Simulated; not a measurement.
# SnS (puckered): band gap by G0W0 on PBE

Wanted: the gap of SnS (puckered) with a many-body correction, and the time that it takes.

Calculated with an electronic-structure code; PBE, then G0W0 on it, plane waves, PAW.

## (1) The structure

The cell holds 4 atoms: 2 Sn and 2 S. Cell: a = 4.384 Å, b = 4.056 Å, c = 29.100 Å, α = 90.0°, β = 90.0°, γ = 90.0°. Vacuum lies along c.

The structure was relaxed with PBE-D3(BJ). The runs that relaxed it are not among those shown. The default PAW set here is soft_2. Its files were made with PBE. The Coulomb interaction is cut off across the vacuum.

## (2) Bands along the symmetry lines

Levels along a band path and on the mesh show where this functional puts the band edges.

This step: DFT, PBE, plane waves, PAW.

input.yaml reads:

```yaml
crystal:
  lattice:
    - [4.3844724248, 0.0, 0.0]
    - [0.0, 4.0558219107, 0.0]
    - [0.0, 0.0, 29.1]
  atoms:
    - { symbol: Sn, position: [0.1193307905, 0.25, 0.4494982383] }
    - { symbol: Sn, position: [0.6193307905, 0.75, 0.5505017617] }
    - { symbol: S, position: [0.5206692095, 0.75, 0.4625806183] }
    - { symbol: S, position: [0.0206692095, 0.25, 0.5374193817] }
  periodic: [true, true, false]
kpoints:
  mp_grid: { grid: [4, 6, 1] }
  band_path:
    path: [[0, 0, 0], [0.5, 0, 0], [0.5, 0.5, 0], [0, 0.5, 0], [0, 0, 0]]
    npoints: 10
hamiltonian:
  xc: pbe
scf:
  occupations: { method: fermi_dirac, width: 0.02 }
  n_extra_bands: 5
output:
  eigenvalues: true
  write_density: true
  write_potential: true
  elf: true
  volumetric_format: npy
```

Command:

```console
$ dft run input.yaml --threads 3 --pin off --max-ram 92160MiB --backend cuda --events-out ev --progress --plain --runs-dir out --devices 1 --max-vram 13GiB  # rebuilt from the run's record
```

Numbers of over 12 decimals in the logs are rounded to 6 here.

The program printed:

```text
scf.n_extra_bands = 5 over 20 filled bands (N_el = 40.0): the run solves 25 bands
GPUs: using 1 of 1 available (devices: 1).
Engine: dft, x86_64-unknown-linux-gnu
Pseudopotentials: kind: paw
Pseudopotential: Sn, paw, valence charge 14, recommended cutoff 420 eV (normal), Sn.paw
Pseudopotential: S, paw, valence charge 6, recommended cutoff 420 eV (normal), S.paw
Functional definition: PBE
  parameter kappa = 0.804
  parameter beta = 0.066725
  exchange = pbe_x(kappa = kappa, mu = beta*pi^2/3)
  correlation = pbe_c(beta = beta)
device memory: the entry about to start is reckoned to put 2.9 GiB on a device that reports 68.5 GiB free (of which the cap on the GPU budget leaves the run 13.0 GiB)
GPU FFT provider: cuFFT
GPU libraries: cuBLAS 13.8.2, cuFFT 12.4.0, cuSOLVER 12.3.4
Crystal: 4 atoms, lattice volume = 517.475 Å³
Basis set: ecut = 420 eV, 10051 PW (Γ)
Bands: 25, of which v1, the nominal top of the filled ones, is band 20 counted from 1 (19 counted from 0)
Symmetry: 4 space group operations
Space group: Pmn21 (ITA 31), of the structure as read, at distance tolerance 8.0e-5 Å
k-points: 12 of 24 (time reversal used)
Non-local potential: Sn, projectors of the file, l = 0: 2, l = 1: 2, l = 2: 2, l = 3: 2
Non-local potential: S, projectors of the file, l = 0: 2, l = 1: 2, l = 2: 2
PAW form: soft (Blöchl's): semilocal exchange-correlation on the pseudo side does not see the compensation charge
PAW one-centre angular grid: Sn, 590 points (default); XC on 64 Gauss nodes
PAW one-centre angular grid: S, 110 points (default); XC on 64 Gauss nodes
Initial density: superposition of atomic densities (neutral atoms: chi_scale 0, normalization atom), corrected by the library's trained network
Initial wavefunctions: pseudopotential atomic-orbital guess
GPU buffer pool allocated for 180000 grid points (all kernels)
GPU transforms: local potential and band sums: pruned to the plane-wave sphere, on 30×27×200
Functional: x = pbe(κ = 0.804, μ = 0.219515), c = pbe(β = 0.066725)
SCF iter   1: F=—  HF=-13854.198373 eV  |F-HF|=—  |Δ(HF+E_count)|=         —  Δρ=1.06e-3  dr2=1.56e-2  ethr=1.77e-3  ⟨swp⟩=13.0  Hψ=2196  notcnv=0
preconditioner: auto → Resta (q_TF=auto, 1.781 Å⁻¹)  ε∞=1.8  [insulator: Δε(μ)=1.790 eV  Ē_g=8.235 eV  σ=0.020 eV  W_gap=1.00  n_scr=52 (ndim 8)  ℏωp=7.3 eV  f_vac=0.754  D(μ)=0.00/eV (n_scr^D=0)  ε∞_Penn≈1.8  vacuum switching on, ρ_ref=4.9e-3 e/Å³]
SCF iter   2: F=—  HF=-13854.196460 eV  |F-HF|=—  |Δ(HF+E_count)|=   1.91e-3  Δρ=5.26e-4  dr2=3.12e-3  ethr=3.90e-5  ⟨swp⟩=4.2  Hψ=848  notcnv=0  defer=12
SCF iter   3: F=—  HF=-13854.195943 eV  |F-HF|=—  |Δ(HF+E_count)|=   5.17e-4  Δρ=2.19e-4  dr2=2.76e-4  ethr=7.81e-6  ⟨swp⟩=3.7  Hψ=661  notcnv=0  defer=12
SCF iter   4: F=—  HF=-13854.196241 eV  |F-HF|=—  |Δ(HF+E_count)|=   2.97e-4  Δρ=6.91e-5  dr2=3.01e-5  ethr=6.89e-7  ⟨swp⟩=2.2  Hψ=545  notcnv=0  defer=12
SCF iter   5: F=—  HF=-13854.196351 eV  |F-HF|=—  |Δ(HF+E_count)|=   1.10e-4  Δρ=2.14e-5  dr2=4.20e-6  ethr=7.53e-8  ⟨swp⟩=3.2  Hψ=663  notcnv=0  defer=12
SCF iter   6: F=—  HF=-13854.196351 eV  |F-HF|=—  |Δ(HF+E_count)|=   1.87e-7  Δρ=4.32e-6  dr2=1.33e-7  ethr=1.05e-8  ⟨swp⟩=3.0  Hψ=615  notcnv=0  defer=12
SCF iter   7: F=-13854.196351 eV  HF=-13854.196351 eV  |F-HF|=1.29e-8  |Δ(HF+E_count)|=   6.18e-8  Δρ=1.86e-6  dr2=2.72e-8  ethr=2.50e-10  ⟨swp⟩=11.7  Hψ=1264  notcnv=0
SCF 1 converged in 7 iterations: F = -13854.196351 eV  dr2 = 2.72e-8
  greatest PAW one-centre occupation: 0.992 electrons in one spin orbital (limit 2), on the Sn atom at site 1 (counted from 0), in its partial waves of l = 2
device memory: the entry about to start is reckoned to put 3.5 GiB on a device that reports 57.0 GiB free (of which the cap on the GPU budget leaves the run 13.0 GiB)
NSCF: frozen V_eff on 41 k-points
WARN: The output density's exchange-correlation potential varies sharply where the density is thin. Do not read a vacuum level from v_tot or v_xc, or from such a field of the output density. On a cell that repeats whose density bears no net charge and no dipole along the vacuum's axis use v_es (v_loc + v_h of the components); under efield.dipole_correction with no amplitude use v_es + v_field, which holds any externa [...]
SCF converged after 7 iterations
Free energy (F): -13854.196351 eV
Harris-Foulkes:  -13854.196351 eV  (|F-HF|=1.29e-8)
Internal energy: -13854.196351 eV  (E = F + TS)
E sigma→0 (E₀):  -13854.196351 eV
Fermi energy:    -3.842439 eV
--- Per-component energies (eV) ---
  E_band       = -702.992052
  E_kinetic    = 581.911462
  E_local      = -47947.143862  (includes V_loc(G=0)·N_el)
  E_nonlocal   = -8.426627
  E_hartree    = 23873.771818
  E_xc         = -959.213894
  E_vxc        = -365.837599  (∫ρ·V_xc dr)
  E_paw        = -9467.475586  (= ΣΔE_a)
  E_vpaw       = -711.045046  (= ΣTr[D̂ρ^β])
  E_aug_tail   = 0.000002  (compensation charges beyond the density's cutoff)
  E_ewald      = 20072.380335
  E_smearing   = -0.000000  (= −TS)
  E_closure    = -0.000000  (closes the sum)
  Σ components = -13854.196351   (vs F -13854.196351, Δ=0.00e0)
--- Band table (eV; the first three rows and the last of 12) ---
  k-point 0: bands = [... 16 lower, -7.5582, -6.2780, -6.1884, -4.7421, -2.9375, -1.4106 (-1.4106°), -0.9956 (-0.9957°), -0.7230, ... 1 higher]
  k-point 1: bands = [... 16 lower, -7.3494, -6.2438, -5.8094, -4.9111, -2.6989, -1.6027 (-1.6026°), -0.9938 (-0.9937°), -0.9553, ... 1 higher]
  k-point 2: bands = [... 16 lower, -6.8434, -6.2308, -5.3340, -5.2281, -2.8999, -2.0267, -1.6365, -1.5921, ... 1 higher]
  k-point 11: bands = [... 16 lower, -7.7809, -7.7809, -5.9875, -5.9875, -1.1711, -1.1711, -0.3745, -0.3745, ... 1 higher]
  ° read free of the cell's end (the report's vacuum.weakly_bound_levels)
```

Elapsed: 9.3 s, on 1 × NVIDIA H100 80GB HBM3 (shared by 6 runs) with 3 threads of AMD EPYC 7R13 (Zen 3), shared host; peak memory 1 GiB; 11 s of CPU time.

In the SCF lines HF is the Harris–Foulkes energy and dr2 the Hartree energy of the density residual, in eV; the loop may stop once dr2 is under the threshold and the program's other checks hold. Hψ counts applications of the Hamiltonian.

Numbers from this step:

```
filled bands                    : 20
gap                             : 1.656 eV
valence top at                  : Γ
conduction bottom at            : k = (0.000, 0.400, 0.000)
least direct gap                : 1.804 eV
cell height                     : 29.10 Å
thickness between outer atoms   : 2.939 Å
ionisation potential (top face) : 4.742 eV
electron affinity (top face)    : 3.086 eV
```

Over mesh and path the gap is 1.656 eV, from k = Γ to k = (0.000, 0.400, 0.000). The least direct gap found is 1.804 eV, at k = (0.400, 0.000, 0.000). On the 4×6×1 mesh alone the same run gives 1.805 eV, so that mesh misses an edge of PBE: 1.805 − 1.656 = +0.149 eV. The program's warnings for this run: xc potential rough in thin density.

The electronic bands at the labelled points (eV, zero at the top of the highest nominally filled band):

| point | band 17 | band 18 | band 19 | band 20 | band 21 | band 22 | band 23 | band 24 |
| --- | --- | --- | --- | --- | --- | --- | --- | --- |
| Γ | -2.82 | -1.54 | -1.45 | 0.00 | 1.80 | 3.33 | 3.75 | 4.02 |
| halfway | -2.26 | -1.48 | -0.50 | -0.44 | 2.38 | 2.39 | 3.35 | 3.65 |
| X | -1.78 | -1.78 | -0.34 | -0.34 | 2.10 | 2.10 | 3.39 | 3.39 |
| halfway | -2.09 | -2.09 | -0.95 | -0.95 | 2.87 | 2.87 | 4.01 | 4.01 |
| S | -3.04 | -3.04 | -1.25 | -1.25 | 3.57 | 3.57 | 4.37 | 4.37 |
| halfway | -2.24 | -2.24 | -1.06 | -1.06 | 2.67 | 2.67 | 3.91 | 3.91 |
| Y | -1.72 | -1.72 | -0.60 | -0.60 | 1.94 | 1.94 | 3.06 | 3.06 |
| halfway | -2.38 | -1.47 | -0.75 | -0.37 | 2.33 | 2.41 | 3.44 | 3.70 |
| Γ | -2.82 | -1.54 | -1.45 | 0.00 | 1.80 | 3.33 | 3.75 | 4.02 |

Electrostatic potential energy in the ca plane at fractional y = 0.250, with atoms of Sn and S within 0.2 Å of it. With pseudopotentials it is smooth inside the atoms' cores, unlike the true potential.

Ten even steps from '0' (-25 eV) to '9' (0 eV), each cell a mean:
```
99999999999999999986211257600004899999999999
99999999999999999998755688851147999999999999
99999999999999999999988899987789999999999999
99999999999999999999999999999999999999999999
99999999999999999999999999999999999999999999
99999999999999999999999999999999999999999999
99999999999999999998877889999999999999999999
99999999999999999987532478999999999999999999
99999999999999999985133147887789999999999999
99999999999999999972499516741137999999999999
99999999999999999972699715500004999999999999
99999999999999999973288326400003899999999999
```
Columns run along c (16.0 Å, from fractional 0.18 to 0.73 of the cell; values clipped at the 3rd and 97th percentile), rows up along a (4.4 Å). Atoms in or near the plane, at fractional coordinates: Sn at (0.45, 0.12), S at (0.54, 0.02).

Valence density in the ca plane at fractional y = 0.250, with atoms of Sn and S within 0.2 Å of it. It is the smooth field of the valence electrons, not physical close to the nuclei.

Ten steps, logarithmic in the rise over the least value, from '0' (0 e/Å³) to '9' (12 e/Å³), each cell a mean:
```
00000000000000000012345322344443200000000000
00000000000000000001222111234432100000000000
00000000000000000000111101122321000000000000
00000000000000000000000000011111000000000000
00000000000000000000000000000000000000000000
00000000000000000000000000000000000000000000
00000000000000000000111100000000000000000000
00000000000000000001233211111110000000000000
00000000000000000012466521122321000000000000
00000000000000000024699742234442100000000000
00000000000000000124799743344443200000000000
00000000000000000013688633443344200000000000
```
Columns run along c (16.0 Å, from fractional 0.18 to 0.73 of the cell), rows up along a (4.4 Å). Atoms in or near the plane, at fractional coordinates: Sn at (0.45, 0.12), S at (0.54, 0.02).

(Continued in part 2 of 2.)

[Paths, hosts, dates, memory and timing lines, banners, echoed tables and standing remarks are left out of the program output.]

[Logs are printed without paths, hosts, clocks, repeated set-up lines and the standing remarks that a program may print on its own settings, such as how far it seeks lower states.]

[Runs of the session that timed out or met a known fault of the program may be left out.]

[Cells called generated may have been cut or substituted from an entry of the Crystallography Open Database or the Materials Project.]

[Hosts, paths, dates, database ids (printed as entryN), source tags and the programs' standing remarks are cut or masked in the printed files.]
